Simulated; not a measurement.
## YCu (Pm-3m): coupling and resistivity against added charge

How do λ and ρ of YCu (Pm-3m) move with the band filling?

Main program and level: unnamed code; DFT PBEsol, scalar-relativistic, plane waves, PAW; PAW set soft_1.

### Step 1. The starting structure

Symmetry: Pm-3m, No. 221, cubic system. Conventional cell: a = 3.458 Å, b = 3.458 Å, c = 3.458 Å, α = 90.00°, β = 90.00°, γ = 90.00°. Y has 8 Cu at 2.99 Å nearest. Cu has 8 Y at 2.99 Å nearest. Farther neighbours are not listed.

### Step 2. Relaxation

Lattice constant and positions set the bands and the force constants, so the cell is relaxed first.

File input.yaml:

```yaml
crystal:
  lattice:
    - [3.45811539, 0.0, 0.0]
    - [0.0, 3.45811539, 0.0]
    - [0.0, 0.0, 3.45811539]
  atoms:
    - { symbol: "Y", position: [0.0, 0.0, 0.0] }
    - { symbol: Cu, position: [0.5, 0.5, 0.5] }
kpoints:
  mp_grid: { grid: [8, 8, 8] }
hamiltonian:
  xc: pbesol
  pseudopotentials: { kind: paw, paw: { folder: soft_1 }, xc_functional: pbe }
scf:
  occupations: { method: gaussian, width: 0.1 }
output:
  forces: true
  stress: true
  eigenvalues: true
  write_density: true
  write_potential: true
  elf: true
  volumetric_format: npy
relax:
  adjacent_minimum: "off"
  f_tol: 0.005
  max_steps: 80
  cell: { stress_tol: 0.05 }
```

On the command line:

```
$ dft run input.yaml --threads 4 --pin off --max-ram 12288MiB --backend cpu --events-out ev --progress --plain --runs-dir out
```

Numbers of over 12 decimals in the logs are rounded to 6 here.

What it wrote:

```text
[the first part of the log is left out]
  E_xc         = -246.450933
  E_vxc        = -294.623470  (∫ρ·V_xc dr)
  E_paw        = -4543.328115  (= ΣΔE_a)
  E_vpaw       = -781.532368  (= ΣTr[D̂ρ^β])
  E_aug_tail   = 0.001022  (compensation charges beyond the density's cutoff)
  E_ewald      = -3581.963867
  E_core_change = 0.354976  (= ΣΔE_core)
  E_smearing   = -0.009003  (= −TS)
  E_closure    = -0.000000  (closes the sum)
  Σ components = -10384.325381   (vs F -10384.325381, Δ=0.00e0)
--- Forces (eV/Å), atoms counted from 1 ---
  atom   1  Y     -0.00000000     0.00000000     0.00000000
  atom   2  Cu    -0.00000000    -0.00000000     0.00000000
  max |Σ_I F_I| component: 1.32e-29 eV/Å
--- Stress (GPa, compression-positive) ---
       -0.000342       0.000000       0.000000
        0.000000      -0.000342       0.000000
        0.000000       0.000000      -0.000342
  P = ⅓ Tr σ = -0.0003 GPa (-0.003 kbar)
--- Band table (eV; the first three rows and the last of 35) ---
  k-point 0: bands = ["-99.8989", "-57.4124", "-57.4124", "-57.4124", "-29.7877", "-9.6139", "-9.6139", "-9.6139", "6.0325", "8.9392", "8.9392", "9.7283", "9.7283", "9.7283", "13.1420", "13.1420", "17.6088", "17.6088", "17.6088"]
  k-point 1: bands = ["-99.8989", "-57.4125", "-57.4124", "-57.4124", "-29.7817", "-9.6930", "-9.6075", "-9.6075", "6.2992", "8.9965", "9.0231", "9.7195", "9.7195", "9.7404", "13.1232", "13.1488", "16.6059", "16.6059", "17.6053"]
  k-point 2: bands = ["-99.8989", "-57.4130", "-57.4123", "-57.4123", "-29.7671", "-9.8786", "-9.5918", "-9.5918", "7.0443", "9.1418", "9.2145", "9.7002", "9.7002", "9.7699", "12.7507", "13.0725", "15.4672", "15.4672", "17.5473"]
  k-point 34: bands = ["-99.8987", "-57.4133", "-57.4133", "-57.4133", "-29.6681", "-9.9812", "-9.9812", "-9.9812", "9.4899", "9.4899", "9.4899", "10.0425", "10.0425", "10.8955", "10.8955", "10.8955", "14.3022", "19.1237", "19.1237"]
--- Relaxed structure (4 steps of the walk, 4 accepted, 1 SCFs on fresh bases) ---
  F+E_penalty+E_count = -10384.32538125 eV   max|allowed force component| = 7.050e-30 eV/Å   (the final SCF, on the basis selected at the relaxed cell)
  cell:  # Å, volume = 40.0943 Å³
    - [3.422637, 0, 0]
    - [0, 3.422637, 0.0]
    - [0, 0.0, 3.422637]
  atoms:
    - { symbol: Y, position: [0, 0, 0] }
    - { symbol: Cu, position: [0.5, 0.5, 0.5] }
```

Wall time 2.6 s (4 threads of Arm Neoverse V2, shared host); peak memory 0.41 GiB.

The steps of the relaxation:

```csv
step,energy less that of the first step (eV),largest force component (eV/Å),pressure (GPa),volume (Å³)
1,0.0000,0.0000,-2.25,41.35
2,-0.0060,0.0000,1.50,39.35
3,-0.0093,0.0000,-0.07,40.13
4,-0.0093,0.0000,0.00,40.09
5,-0.0091,0.0000,0.00,40.09
```

The log counts 1 steps on a newly chosen plane-wave basis, not all of them marked here; energy and pressure can jump at such steps.

```csv
"conventional cell, symmetrised",before,after,change
a (Å),3.458,3.423,-1.0 %
b (Å),3.458,3.423,-1.0 %
c (Å),3.458,3.423,-1.0 %
volume (Å³/atom),20.68,20.05,-3.0 %
```

Final coordinates:

```cif
data_structure
_symmetry_space_group_name_H-M 'P 1'
_symmetry_Int_Tables_number 1
_cell_length_a 3.4226
_cell_length_b 3.4226
_cell_length_c 3.4226
_cell_angle_alpha 90.000
_cell_angle_beta 90.000
_cell_angle_gamma 90.000
_cell_volume 40.09
loop_
_atom_site_label
_atom_site_type_symbol
_atom_site_fract_x
_atom_site_fract_y
_atom_site_fract_z
_atom_site_occupancy
Y1 Y 0.00000 0.00000 0.00000 1
Cu2 Cu 0.50000 0.50000 0.50000 1
```

Numbers from this step:

```yaml
pressure: -3.42e-4 GPa
volume_per_atom: 20.05 Å³/atom
metallic_on_mesh: yes
gap_on_the_k_mesh: 0 eV
```

ELF in the ac plane at fractional y = 0.000, with atoms of Y within 0.2 Å of it. It is the smooth field of the valence electrons, not physical close to the nuclei.

Values, 13 rows by 14 columns, each cell a mean:
```
0.61 0.74 0.84 0.76 0.37 0.10 0.08 0.10 0.07 0.12 0.48 0.81 0.83 0.71
0.82 0.84 0.83 0.64 0.25 0.10 0.13 0.17 0.12 0.11 0.33 0.71 0.84 0.84
0.79 0.76 0.63 0.35 0.15 0.15 0.24 0.29 0.22 0.14 0.17 0.42 0.66 0.77
0.40 0.34 0.23 0.14 0.16 0.26 0.36 0.40 0.34 0.24 0.15 0.15 0.25 0.36
0.10 0.09 0.10 0.16 0.26 0.36 0.42 0.44 0.42 0.35 0.23 0.14 0.10 0.09
0.07 0.09 0.15 0.27 0.38 0.43 0.45 0.45 0.44 0.42 0.36 0.24 0.14 0.08
0.07 0.10 0.17 0.29 0.39 0.44 0.45 0.45 0.45 0.43 0.37 0.25 0.15 0.09
0.07 0.08 0.11 0.19 0.31 0.39 0.44 0.45 0.43 0.38 0.28 0.16 0.10 0.07
0.29 0.25 0.17 0.13 0.18 0.28 0.38 0.41 0.37 0.26 0.16 0.13 0.19 0.26
0.71 0.66 0.51 0.26 0.14 0.17 0.28 0.33 0.26 0.16 0.15 0.32 0.54 0.67
0.83 0.84 0.80 0.57 0.21 0.11 0.15 0.20 0.14 0.11 0.28 0.65 0.81 0.84
0.67 0.77 0.85 0.75 0.35 0.10 0.08 0.11 0.08 0.11 0.45 0.80 0.84 0.75
0.42 0.65 0.83 0.79 0.41 0.11 0.06 0.08 0.06 0.13 0.53 0.83 0.81 0.60
```
Columns run along a (3.4 Å), rows up along c (3.4 Å). Atoms in or near the plane, at fractional coordinates: Y at (0.00, 0.00).

Electrostatic potential energy in the ac plane at fractional y = 0.000, with atoms of Y within 0.2 Å of it. With pseudopotentials it is smooth inside the atoms' cores, unlike the true potential.

Values in eV, 13 rows by 14 columns, each cell a mean:
```
-45 -44 -38 -21  -2   7  11  12  10   6  -6 -26 -40 -44
-41 -38 -29 -12   3   9  12  13  11   8   0 -16 -31 -39
-26 -21 -12   0   8  11  13  14  13  11   6  -2 -14 -23
 -3  -1   4   8  11  13  14  15  14  13  11   7   3  -1
  7   8   9  12  13  15  15  16  15  14  13  11   9   8
 11  11  12  13  15  15  16  16  16  15  14  13  12  11
 11  12  12  14  15  15  16  16  16  15  14  13  12  11
  9   9  11  12  14  15  16  16  15  15  14  12  10   9
  0   2   5   9  12  14  15  15  15  13  11   8   5   2
-18 -14  -6   3   9  12  14  14  13  11   8   1  -8 -16
-38 -34 -25  -8   4  10  12  13  12   9   2 -12 -27 -36
-45 -43 -37 -20  -1   8  11  12  10   7  -5 -25 -38 -44
-45 -45 -40 -25  -4   7  10  11  10   6  -8 -30 -42 -45
```
Columns run along a (3.4 Å; values clipped at the 3rd and 97th percentile), rows up along c (3.4 Å). Atoms in or near the plane, at fractional coordinates: Y at (0.00, 0.00).

Valence density in the ac plane at fractional y = 0.000, with atoms of Y within 0.2 Å of it. It is the smooth field of the valence electrons, not physical close to the nuclei.

Values in e/Å³, 13 rows by 14 columns, each cell a mean:
```
3.2 3.4 2.8 1.4 0.5 0.2 0.1 0.1 0.1 0.2 0.6 1.7 3.0 3.4
3.1 2.8 2.0 0.9 0.3 0.2 0.1 0.1 0.1 0.2 0.4 1.1 2.2 2.9
1.7 1.4 0.9 0.4 0.2 0.1 0.1 0.1 0.1 0.1 0.2 0.5 1.0 1.5
0.5 0.4 0.3 0.2 0.1 0.1 0.1 0.1 0.1 0.1 0.2 0.2 0.3 0.4
0.2 0.2 0.1 0.1 0.1 0.1 0.1 0.1 0.1 0.1 0.1 0.1 0.2 0.2
0.1 0.1 0.1 0.1 0.1 0.1 0.1 0.2 0.1 0.1 0.1 0.1 0.1 0.1
0.1 0.1 0.1 0.1 0.1 0.1 0.1 0.2 0.1 0.1 0.1 0.1 0.1 0.1
0.1 0.1 0.1 0.1 0.1 0.1 0.1 0.1 0.1 0.1 0.1 0.1 0.1 0.1
0.4 0.3 0.3 0.2 0.1 0.1 0.1 0.1 0.1 0.1 0.1 0.2 0.3 0.4
1.2 1.0 0.7 0.3 0.2 0.1 0.1 0.1 0.1 0.1 0.2 0.4 0.7 1.1
2.8 2.4 1.7 0.8 0.3 0.2 0.1 0.1 0.1 0.2 0.4 1.0 1.8 2.6
3.3 3.3 2.7 1.3 0.4 0.2 0.1 0.1 0.1 0.2 0.6 1.6 2.9 3.4
2.8 3.3 3.0 1.6 0.5 0.2 0.1 0.1 0.1 0.2 0.7 2.0 3.2 3.2
```
Columns run along a (3.4 Å), rows up along c (3.4 Å). Atoms in or near the plane, at fractional coordinates: Y at (0.00, 0.00).

The largest force is now zero by symmetry and the largest stress component 3.4e-4 GPa, small enough for phonons.

(Part 1 of 5 ends here.)

[Logs are printed without paths, hosts, clocks, repeated set-up lines and the standing remarks that a program may print on its own settings, such as how far it seeks lower states.]

[Hosts, paths, dates, database ids (printed as entryN), source tags and the programs' standing remarks are cut or masked in the printed files.]
